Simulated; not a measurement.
# Stretching the linear Ni chain

Wanted: energy, moment and open channels of the linear Ni chain from 12 % compression to 30 % stretch.

Program: an electronic-structure code. Level of theory: DFT PBE, plane waves, PAW; relaxation of a chain's period, in the first sound run; inputs show where later runs differ. Results are calculated unless marked as measured.

### 1. The structure

The cell holds 1 atom: 1 Ni. Cell: a = 7.500 Å, b = 7.500 Å, c = 2.306 Å, α = 90.0°, β = 90.0°, γ = 90.0°. Vacuum lies along a and b. The structure's axis is c.

### 2. Relaxing the period

Band widths follow the bond lengths, so the chain is relaxed first. The atoms and the third cell vector are free; the box across stays fixed as vacuum. Moments are seeded so that a magnetic state can form if it lies lower. A Fermi-Dirac smearing is set since the result may be a metal. The pressure printed is a third of the stress's trace over the whole box, vacuum included; only the stress along the axis is relaxed.

input.yaml reads:

```yaml
crystal:
  lattice:
    - [7.5, 0.0, 0.0]
    - [0.0, 7.5, 0.0]
    - [0.0, 0.0, 2.3064]
  atoms:
    - { symbol: Ni, position: [0.5, 0.5, 0.0], spin: 1.0 }
magnetization:
  spin_polarized: true
kpoints:
  mp_grid: { grid: [1, 1, 35] }
scf:
  occupations: { method: fermi_dirac, width: 0.05 }
hamiltonian:
  xc: pbe
relax:
  cell: { fix: [a, b, alpha, beta, gamma] }
  max_steps: 60
```

On the command line:

```sh
$ dft run input.yaml --threads 4 --pin off --max-ram 8192MiB --backend cpu --events-out ev --progress --plain --runs-dir out
```

Numbers of over 12 decimals in the logs are rounded to 6 here.

What it wrote:

```text
Engine: dft, aarch64-unknown-linux-gnu
Pseudopotentials: kind: paw
Pseudopotential: Ni, paw, valence charge 18, recommended cutoff 420 eV (normal), Ni.paw
Functional definition: PBE
  parameter kappa = 0.804
  parameter beta = 0.066725
  exchange = pbe_x(kappa = kappa, mu = beta*pi^2/3)
  correlation = pbe_c(beta = beta)
Crystal: 1 atoms, lattice volume = 129.735 Å³
Basis set: ecut = 420 eV, 2527 PW (Γ), exchange–correlation on 108×108×32 points (8 copies of the dense FFT grid, shifted against one another)
Bands: 14, of which v1, the nominal top of the filled ones, is band 9 counted from 1 (8 counted from 0)
Symmetry: 16 space group operations
Space group: P4/mmm (ITA 123), of the structure as read, at distance tolerance 5.1e-5 Å
Magnetic group: BNS 123.339 (UNI 999), of the structure as read, at distance tolerance 5.1e-5 Å
k-points: 18 of 35
Non-local potential: Ni, projectors of the file, l = 0: 3, l = 1: 2, l = 2: 3, l = 3: 1
PAW form: soft (Blöchl's): semilocal exchange-correlation on the pseudo side does not see the compensation charge
PAW one-centre angular grid: Ni, 590 points (default); XC on 64 Gauss nodes
Initial density: superposition of atomic densities (neutral atoms: chi_scale 0, normalization atom)
Starting moments: Σ|m| = 1 μB on 1 of 1 site
Initial wavefunctions: pseudopotential atomic-orbital guess
Functional: x = pbe(κ = 0.804, μ = 0.219515), c = pbe(β = 0.066725)
SCF iter   1: F=—  HF=-5835.688371 eV  |F-HF|=—  |Δ(HF+E_count)|=         —  Δρ=3.26e-2 (↑3.26e-2 ↓1.11e-2)  dr2=1.77e0  dr2_m=1.90e-1  M=1.238 μB ∫|m|=1.242 μB  β_m=0.30  ethr=3.10e-3  ⟨swp⟩=5.3  Hψ=2947  notcnv=0
Mixer restart at iter 1: flushing history
preconditioner: auto → LDOS  [metal: Δε(μ)=0.020 eV  Ē_g=6.635 eV  σ=0.050 eV  W_gap=0.10  n_scr=20 (ndim 8)  ℏωp=10.3 eV  f_vac=0.709  D(μ)=5.74/eV (n_scr^D=38)]
spin=Collinear: LDOS preconditioning applied to the charge; magnetization (m = ρ↑ − ρ↓) channel mixes plain (no charge-response kernel on spin).
SCF iter   2: F=—  HF=-5836.140544 eV  |F-HF|=—  |Δ(HF+E_count)|=   4.52e-1  Δρ=1.87e-2 (↑1.87e-2 ↓7.13e-3)  dr2=4.54e-1  dr2_m=1.37e-1  M=1.289 μB ∫|m|=1.296 μB  β_m=0.49  ethr=3.10e-3  ⟨swp⟩=2.3  Hψ=1143  notcnv=0  defer=8
SCF iter   3: F=—  HF=-5836.739191 eV  |F-HF|=—  |Δ(HF+E_count)|=   5.99e-1  Δρ=4.94e-3 (↑4.94e-3 ↓4.02e-3)  dr2=8.00e-2  dr2_m=4.51e-3  M=1.225 μB ∫|m|=1.256 μB  β_m=0.57  ethr=2.52e-3  ⟨swp⟩=2.9  Hψ=955  notcnv=0  defer=8
SCF iter   4: F=—  HF=-5836.880120 eV  |F-HF|=—  |Δ(HF+E_count)|=         —  Δρ=3.13e-3 (↑1.47e-3 ↓3.13e-3)  dr2=3.61e-3  dr2_m=5.74e-3  M=1.199 μB ∫|m|=1.233 μB  β_m=0.57  ethr=4.44e-4  ⟨swp⟩=2.7  Hψ=1026  notcnv=0  defer=8
Mixer restart at iter 4: flushing history
SCF iter   5: F=—  HF=-5836.892268 eV  |F-HF|=—  |Δ(HF+E_count)|=   1.21e-2  Δρ=1.80e-3 (↑1.15e-3 ↓1.80e-3)  dr2=7.09e-4  dr2_m=2.21e-3  M=1.196 μB ∫|m|=1.228 μB  β_m=0.79  ethr=2.01e-5  ⟨swp⟩=2.0  Hψ=947  notcnv=0  defer=8
SCF iter   6: F=—  HF=-5836.898437 eV  |F-HF|=—  |Δ(HF+E_count)|=   6.17e-3  Δρ=1.75e-3 (↑3.81e-4 ↓1.75e-3)  dr2=2.27e-3  dr2_m=7.51e-4  M=1.180 μB ∫|m|=1.210 μB  β_m=0.83  ethr=3.94e-6  ⟨swp⟩=2.0  Hψ=1027  notcnv=0  defer=10
SCF iter   7: F=—  HF=-5836.898624 eV  |F-HF|=—  |Δ(HF+E_count)|=   1.86e-4  Δρ=1.35e-3 (↑7.71e-5 ↓1.35e-3)  dr2=2.94e-4  dr2_m=5.58e-4  M=1.183 μB ∫|m|=1.212 μB  β_m=0.68  ethr=3.94e-6  ⟨swp⟩=2.1  Hψ=945  notcnv=0  defer=10
SCF iter   8: F=-5836.903317 eV  HF=-5836.901741 eV  |F-HF|=1.58e-3  |Δ(HF+E_count)|=   3.12e-3  Δρ=2.24e-3 (↑1.26e-4 ↓2.24e-3)  dr2=7.57e-4  dr2_m=1.55e-3  M=1.185 μB ∫|m|=1.214 μB  β_m=0.35  ethr=1.63e-6  ⟨swp⟩=2.0  Hψ=934  notcnv=0  defer=10
SCF iter   9: F=-5836.906213 eV  HF=-5836.905033 eV  |F-HF|=1.18e-3  |Δ(HF+E_count)|=   3.29e-3  Δρ=1.93e-3 (↑6.21e-5 ↓1.93e-3)  dr2=5.96e-4  dr2_m=1.16e-3  M=1.187 μB ∫|m|=1.218 μB  β_m=0.96  ethr=1.63e-6  ⟨swp⟩=2.0  Hψ=900  notcnv=0  defer=10
SCF iter  10: F=-5836.899981 eV  HF=-5836.899146 eV  |F-HF|=8.35e-4  |Δ(HF+E_count)|=   5.89e-3  Δρ=1.64e-3 (↑8.97e-5 ↓1.64e-3)  dr2=4.29e-4  dr2_m=8.05e-4  M=1.184 μB ∫|m|=1.213 μB  β_m=0.96  ethr=1.63e-6  ⟨swp⟩=2.0  Hψ=1078  notcnv=0  defer=10  recentre
SCF iter  11: F=-5836.907559 eV  HF=-5836.907537 eV  |F-HF|=2.13e-5  |Δ(HF+E_count)|=   8.39e-3  Δρ=3.52e-4 (↑3.79e-5 ↓3.52e-4)  dr2=3.39e-5  dr2_m=3.58e-5  M=1.192 μB ∫|m|=1.225 μB  β_m=0.97  ethr=1.63e-6  ⟨swp⟩=2.4  Hψ=1048  notcnv=0  defer=10
SCF iter  12: F=-5836.907084 eV  HF=-5836.906352 eV  |F-HF|=7.32e-4  |Δ(HF+E_count)|=   1.19e-3  Δρ=1.56e-3 (↑9.66e-6 ↓1.56e-3)  dr2=3.76e-4  dr2_m=7.25e-4  M=1.189 μB ∫|m|=1.221 μB  β_m=0.97  ethr=1.88e-7  ⟨swp⟩=2.5  Hψ=1219  notcnv=0  defer=10  recentre
SCF iter  13: F=-5836.905408 eV  HF=-5836.899144 eV  |F-HF|=6.26e-3  |Δ(HF+E_count)|=   7.21e-3  Δρ=4.53e-3 (↑4.09e-5 ↓4.53e-3)  dr2=3.18e-3  dr2_m=6.16e-3  M=1.196 μB ∫|m|=1.233 μB  β_m=0.97  ethr=1.88e-7  ⟨swp⟩=3.1  Hψ=1264  notcnv=0  defer=10  recentre
SCF iter  14: F=-5836.907573 eV  HF=-5836.907566 eV  |F-HF|=6.85e-6  |Δ(HF+E_count)|=   8.42e-3  Δρ=1.98e-4 (↑6.12e-6 ↓1.98e-4)  dr2=5.99e-6  dr2_m=1.19e-5  M=1.191 μB ∫|m|=1.224 μB  β_m=0.76  ethr=1.88e-7  ⟨swp⟩=3.0  Hψ=1457  notcnv=0  defer=10
SCF iter  15: F=-5836.907576 eV  HF=-5836.907575 eV  |F-HF|=9.78e-7  |Δ(HF+E_count)|=   8.83e-6  Δρ=5.81e-5 (↑1.71e-6 ↓5.81e-5)  dr2=6.04e-7  dr2_m=1.03e-6  M=1.192 μB ∫|m|=1.224 μB  β_m=0.87  ethr=3.33e-8  ⟨swp⟩=2.7  Hψ=831  notcnv=0  defer=10
SCF iter  16: F=-5836.907576 eV  HF=-5836.907576 eV  |F-HF|=1.38e-7  |Δ(HF+E_count)|=   9.59e-7  Δρ=2.28e-5 (↑1.29e-6 ↓2.28e-5)  dr2=9.28e-8  dr2_m=1.53e-7  M=1.192 μB ∫|m|=1.224 μB  β_m=0.94  ethr=3.36e-9  ⟨swp⟩=1.9  Hψ=555  notcnv=0  defer=10
SCF iter  17: F=-5836.907576 eV  HF=-5836.907576 eV  |F-HF|=1.63e-8  |Δ(HF+E_count)|=   1.90e-7  Δρ=7.66e-6 (↑8.15e-7 ↓7.66e-6)  dr2=1.13e-8  dr2_m=1.74e-8  M=1.192 μB ∫|m|=1.224 μB  β_m=0.74  ethr=5.16e-10  ⟨swp⟩=2.8  Hψ=849  notcnv=0  defer=10
SCF iter  18: F=-5836.907576 eV  HF=-5836.907576 eV  |F-HF|=2.39e-9  |Δ(HF+E_count)|=   3.04e-8  Δρ=4.84e-6 (↑3.30e-7 ↓4.84e-6)  dr2=5.23e-9  dr2_m=7.29e-9  M=1.192 μB ∫|m|=1.224 μB  ethr=6.29e-11  ⟨swp⟩=1.7  Hψ=1616  notcnv=0
at 2 of the mixer's solves, the last at iteration 8, it left a direction of its history that read negative out of its fit and stepped the other way along it
SCF 1 converged in 18 iterations: F = -5836.907576 eV  dr2 = 5.23e-9
  greatest PAW one-centre occupation: 1.002 electrons in one spin orbital (limit 2), on the Ni atom at site 0 (counted from 0), in its partial waves of l = 1
[...]
SCF iter   6: F=—  HF=-5836.955575 eV  |F-HF|=—  |Δ(HF+E_count)|=   1.53e-5  Δρ=1.22e-4 (↑4.17e-5 ↓1.22e-4)  dr2=1.73e-5  dr2_m=2.67e-6  M=1.141 μB ∫|m|=1.182 μB  β_m=0.80  ethr=7.06e-8  ⟨swp⟩=2.1  Hψ=649  notcnv=0
SCF iter   7: F=—  HF=-5836.955578 eV  |F-HF|=—  |Δ(HF+E_count)|=   2.39e-6  Δρ=3.24e-5 (↑1.02e-5 ↓3.24e-5)  dr2=9.94e-7  dr2_m=2.20e-7  M=1.140 μB ∫|m|=1.182 μB  β_m=0.80  ethr=7.06e-8  ⟨swp⟩=2.1  Hψ=690  notcnv=0
SCF iter   8: F=—  HF=-5836.955578 eV  |F-HF|=—  |Δ(HF+E_count)|=   2.48e-7  Δρ=4.76e-6 (↑2.42e-6 ↓4.76e-6)  dr2=8.17e-9  dr2_m=8.58e-9  M=1.140 μB ∫|m|=1.182 μB  β_m=0.90  ethr=5.52e-9  ⟨swp⟩=2.9  Hψ=983  notcnv=0
SCF iter   9: F=-5836.955578 eV  HF=-5836.955578 eV  |F-HF|=9.89e-10  |Δ(HF+E_count)|=   9.84e-9  Δρ=1.32e-6 (↑3.62e-7 ↓1.32e-6)  dr2=1.61e-9  dr2_m=5.38e-10  M=1.140 μB ∫|m|=1.182 μB  ethr=4.54e-11  ⟨swp⟩=2.7  Hψ=1894  notcnv=0
SCF 3 converged in 9 iterations: F = -5836.955578 eV  dr2 = 1.61e-9
relax step   3: F+E_penalty+E_count = -5836.95557788 eV  Δ(F+E_penalty+E_count) = -2.090e-2 eV  max|allowed force component| = 0.000e0 eV/Å  Δτ_max = 0.0000 Å  P = +0.158 GPa  Ω = 120.984 Å³  energy of the carried Pulay correction = +4.844e-4 eV  fix = [a, b, alpha, beta, gamma]  reactions: a -0.119, b -0.119 GPa  (9 SCF iters, dr2 threshold 1.00e-7 eV, accepted)
[...]
relax step   4: F+E_penalty+E_count = -5836.95913545 eV  Δ(F+E_penalty+E_count) = -3.558e-3 eV  max|allowed force component| = 0.000e0 eV/Å  Δτ_max = 0.0000 Å  P = -0.072 GPa  Ω = 122.615 Å³  energy of the carried Pulay correction = +3.928e-4 eV  fix = [a, b, alpha, beta, gamma]  reactions: a -0.119, b -0.119 GPa  (8 SCF iters, dr2 threshold 1.00e-7 eV, accepted)
Basis set: ecut = 420 eV, 2431 PW (Γ), exchange–correlation on 108×108×30 points (8 copies of the dense FFT grid, shifted against one another)
Initial wavefunctions: pseudopotential atomic-orbital guess (no wavefunctions were taken with the density)
iter 1 solved again at ethr=1.67e-7 eV; its pass at ethr=3.10e-3 eV (dr2=3.01e-5 eV) is discarded
SCF iter   1: F=—  HF=-5836.958608 eV  |F-HF|=—  |Δ(HF+E_count)|=         —  Δρ=1.02e-4 (↑3.48e-5 ↓1.02e-4)  dr2=1.23e-5  dr2_m=1.92e-6  M=1.158 μB ∫|m|=1.195 μB  β_m=0.65  ethr=1.67e-7  ⟨swp⟩=3.0  Hψ=4265  notcnv=0
preconditioner: auto → LDOS  [metal: Δε(μ)=0.048 eV  Ē_g=6.867 eV  σ=0.050 eV  W_gap=0.24  n_scr=8 (ndim 8)  ℏωp=10.6 eV  f_vac=0.740  D(μ)=2.55/eV (n_scr^D=20)]
spin=Collinear: LDOS preconditioning applied to the charge; magnetization (m = ρ↑ − ρ↓) channel mixes plain (no charge-response kernel on spin).
SCF iter   2: F=—  HF=-5836.958607 eV  |F-HF|=—  |Δ(HF+E_count)|=   1.53e-6  Δρ=5.09e-5 (↑5.09e-5 ↓4.53e-5)  dr2=8.20e-6  dr2_m=1.61e-8  M=1.157 μB ∫|m|=1.194 μB  β_m=0.57  ethr=6.83e-8  ⟨swp⟩=2.1  Hψ=806  notcnv=0
SCF iter   3: F=—  HF=-5836.958605 eV  |F-HF|=—  |Δ(HF+E_count)|=   2.05e-6  Δρ=3.28e-5 (↑1.74e-5 ↓3.28e-5)  dr2=5.34e-7  dr2_m=5.36e-7  M=1.157 μB ∫|m|=1.194 μB  β_m=0.57  ethr=4.55e-8  ⟨swp⟩=2.3  Hψ=656  notcnv=0
SCF iter   4: F=—  HF=-5836.958606 eV  |F-HF|=—  |Δ(HF+E_count)|=   7.76e-7  Δρ=2.31e-5 (↑2.31e-5 ↓7.49e-6)  dr2=7.65e-7  dr2_m=1.06e-7  M=1.157 μB ∫|m|=1.194 μB  β_m=0.60  ethr=2.97e-9  ⟨swp⟩=2.0  Hψ=899  notcnv=0
SCF iter   5: F=—  HF=-5836.958606 eV  |F-HF|=—  |Δ(HF+E_count)|=   5.07e-7  Δρ=1.19e-5 (↑1.19e-5 ↓4.55e-6)  dr2=2.09e-7  dr2_m=3.01e-8  M=1.157 μB ∫|m|=1.194 μB  β_m=0.80  ethr=2.97e-9  ⟨swp⟩=1.7  Hψ=584  notcnv=0
SCF iter   6: F=—  HF=-5836.958606 eV  |F-HF|=—  |Δ(HF+E_count)|=   1.39e-8  Δρ=3.72e-6 (↑3.72e-6 ↓1.45e-6)  dr2=2.28e-8  dr2_m=2.17e-9  M=1.157 μB ∫|m|=1.194 μB  β_m=0.59  ethr=1.16e-9  ⟨swp⟩=1.6  Hψ=547  notcnv=0
SCF iter   7: F=—  HF=-5836.958606 eV  |F-HF|=—  |Δ(HF+E_count)|=   2.00e-8  Δρ=5.20e-7 (↑3.41e-7 ↓5.20e-7)  dr2=4.10e-10  dr2_m=6.30e-11  M=1.157 μB ∫|m|=1.194 μB  β_m=0.79  ethr=1.27e-10  ⟨swp⟩=2.1  Hψ=625  notcnv=0
SCF iter   8: F=—  HF=-5836.958606 eV  |F-HF|=—  |Δ(HF+E_count)|=   1.61e-8  Δρ=2.00e-7 (↑2.00e-7 ↓1.31e-7)  dr2=5.65e-11  dr2_m=8.65e-12  M=1.157 μB ∫|m|=1.194 μB  β_m=0.71  ethr=2.28e-12  ⟨swp⟩=2.1  Hψ=701  notcnv=0
SCF iter   9: F=—  HF=-5836.958606 eV  |F-HF|=—  |Δ(HF+E_count)|=  4.55e-12  Δρ=1.12e-7 (↑2.67e-8 ↓1.12e-7)  dr2=2.58e-12  dr2_m=4.30e-12  M=1.157 μB ∫|m|=1.194 μB  β_m=0.83  ethr=1.00e-12  ⟨swp⟩=1.6  Hψ=525  notcnv=0
SCF iter  10: F=—  HF=-5836.958606 eV  |F-HF|=—  |Δ(HF+E_count)|=  1.46e-11  Δρ=6.26e-8 (↑1.44e-8 ↓6.26e-8)  dr2=7.91e-13  dr2_m=1.44e-12  M=1.157 μB ∫|m|=1.194 μB  β_m=0.92  ethr=1.00e-12  ⟨swp⟩=1.2  Hψ=510  notcnv=0
SCF iter  11: F=-5836.958606 eV  HF=-5836.958606 eV  |F-HF|=1.27e-11  |Δ(HF+E_count)|=  9.09e-12  Δρ=1.12e-7 (↑1.66e-8 ↓1.12e-7)  dr2=7.77e-12  dr2_m=3.65e-12  M=1.157 μB ∫|m|=1.194 μB  ethr=1.00e-12  ⟨swp⟩=3.6  Hψ=1843  notcnv=0
SCF 5 converged in 11 iterations: F = -5836.958606 eV  dr2 = 7.77e-12
relax step   5: F+E_penalty+E_count = -5836.95860603 eV  Δ(F+E_penalty+E_count) = +5.294e-4 eV  max|allowed force component| = 0.000e0 eV/Å  Δτ_max = 0.0000 Å  P = -0.070 GPa  Ω = 122.615 Å³  fix = [a, b, alpha, beta, gamma]  reactions: a -0.117, b -0.117 GPa  stress off target by 2.52e-2 GPa on what of the cell is left free  SCF on the basis re-selected at this cell (its energy is not comparable with the rows above)  (11 SCF iters)
basis re-selected at this cell: Δ(F+E_penalty+E_count) = +5.294e-4 eV, ΔP = +0.002 GPa vs the last step (what re-selecting the basis moved, of the pressure what is left beyond the Pulay correction that the steps carried, after the strain that the cell walked since its last selection, with what the two solves' SCF thresholds leave and, on support functions, any second-order correction that the steps lacked; it is no measure of the basis error at this ecutwfc). The dense FFT grid was sized anew with the basis: this SCF ran on 54×54×15 points, the steps before it on 54×54×16, so part of this shift can come from that change (see relax.cell in the input reference). [rest of the remark cut]
SCF converged after 11 iterations
Magnetization: 1.1566 μB (9.5783 up, 8.4217 down)
Absolute magnetization: 1.1937 μB (∫|ρ↑−ρ↓|, with the PAW one-centre terms)
Spin contamination: 0.0077 ħ² per cell (⟨S²⟩ above its minimum at these occupations)
Per-site moments (μB) at R_I (Å): [(1.111399, 0.899180)]
Free energy (F): -5836.958606 eV
Harris-Foulkes:  -5836.958606 eV  (|F-HF|=1.27e-11)
Internal energy: -5836.936977 eV  (E = F + TS)
E sigma→0 (E₀):  -5836.947791 eV
Entropy (-TS):   -0.021629 eV (-21.629 meV/atom)
Fermi energy:    -2.877176 eV
--- Per-component energies (eV) ---
  E_band       = -649.893658
  E_kinetic    = 280.133497
  E_local      = -8338.552793  (includes V_loc(G=0)·N_el)
  E_nonlocal   = 644.447615
  E_hartree    = 3702.675963
  E_xc         = -80.639744
  E_vxc        = -103.546107  (∫ρ·V_xc dr)
  E_paw        = -1636.616102  (= ΣΔE_a)
  E_vpaw       = -537.728599  (= ΣTr[D̂ρ^β])
  E_aug_tail   = 0.000532  (compensation charges beyond the density's cutoff)
  E_ewald      = -408.385945
  E_smearing   = -0.021629  (= −TS)
  E_closure    = -0.000000  (closes the sum)
  Σ components = -5836.958606   (vs F -5836.958606, Δ=0.00e0)
--- Forces (eV/Å), atoms counted from 1 ---
  atom   1  Ni     0.00000000     0.00000000     0.00000000
  max |Σ_I F_I| component: 1.77e-28 eV/Å
--- Stress (GPa, compression-positive) ---
       -0.117445       0.000000       0.000000
        0.000000      -0.117445       0.000000
        0.000000       0.000000       0.025201
  P = ⅓ Tr σ = -0.0699 GPa (-0.699 kbar)
--- Relaxed structure (4 steps of the walk, 4 accepted, 1 SCFs on fresh bases) ---
  F+E_penalty+E_count = -5836.95860603 eV   max|allowed force component| = 0.000e0 eV/Å   (the final SCF, on the basis selected at the relaxed cell)
  cell:  # Å, volume = 122.6154 Å³
    - [7.5, 0.0, 0.0]
    - [0.0, 7.5, 0.0]
    - [0.0, 0.0, 2.179829]
  atoms:
    - { symbol: Ni, position: [0.5, 0.5, 0.0] }
```

It took 6.6 s on 4 threads of Arm Neoverse V2, shared host; peak memory 0.4 GiB.

Relaxation path:

```
step  energy less that of the first step (eV)  largest force component (eV/Å)  pressure (GPa)  volume (Å³)
   1                                   0.0000                          0.0000           -0.78       129.73
   2                                  -0.0271                          0.0000           -0.60       127.39
   3                                  -0.0480                          0.0000            0.16       120.98
   4                                  -0.0516                          0.0000           -0.07       122.62
  5*                                  -0.0510                          0.0000           -0.07       122.62
```

Relaxation steps marked * repeat the geometry before them on a plane-wave basis chosen anew for their cell, so energy and pressure can jump there.

```
cell as run  before  after  change
      c (Å)   2.306  2.180  -5.5 %
```

Final coordinates:

```
Ni
1.0
     7.50000    0.00000    0.00000
     0.00000    7.50000    0.00000
     0.00000    0.00000    2.17983
Ni
1
Direct
  0.50000 0.50000 0.00000
```

Numbers from this step:

```
energy at zero smearing    : -5836.9478 eV
total moment               : 1.157 μB
absolute moment            : 1.194 μB
cell length along the wire : 2.180 Å
```

Site moment by atom:

```
atom  site moment (μB)
 Ni1              1.11
```

The cell's length comes to 2.180 Å with an absolute moment of 1.19 μB a cell.

(Part 1 of 3 ends here.)

[Logs are printed without paths, hosts, clocks, repeated set-up lines and the standing remarks that a program may print on its own settings, such as how far it seeks lower states.]

[Hosts, paths, dates, database ids (printed as entryN), source tags and the programs' standing remarks are cut or masked in the printed files.]
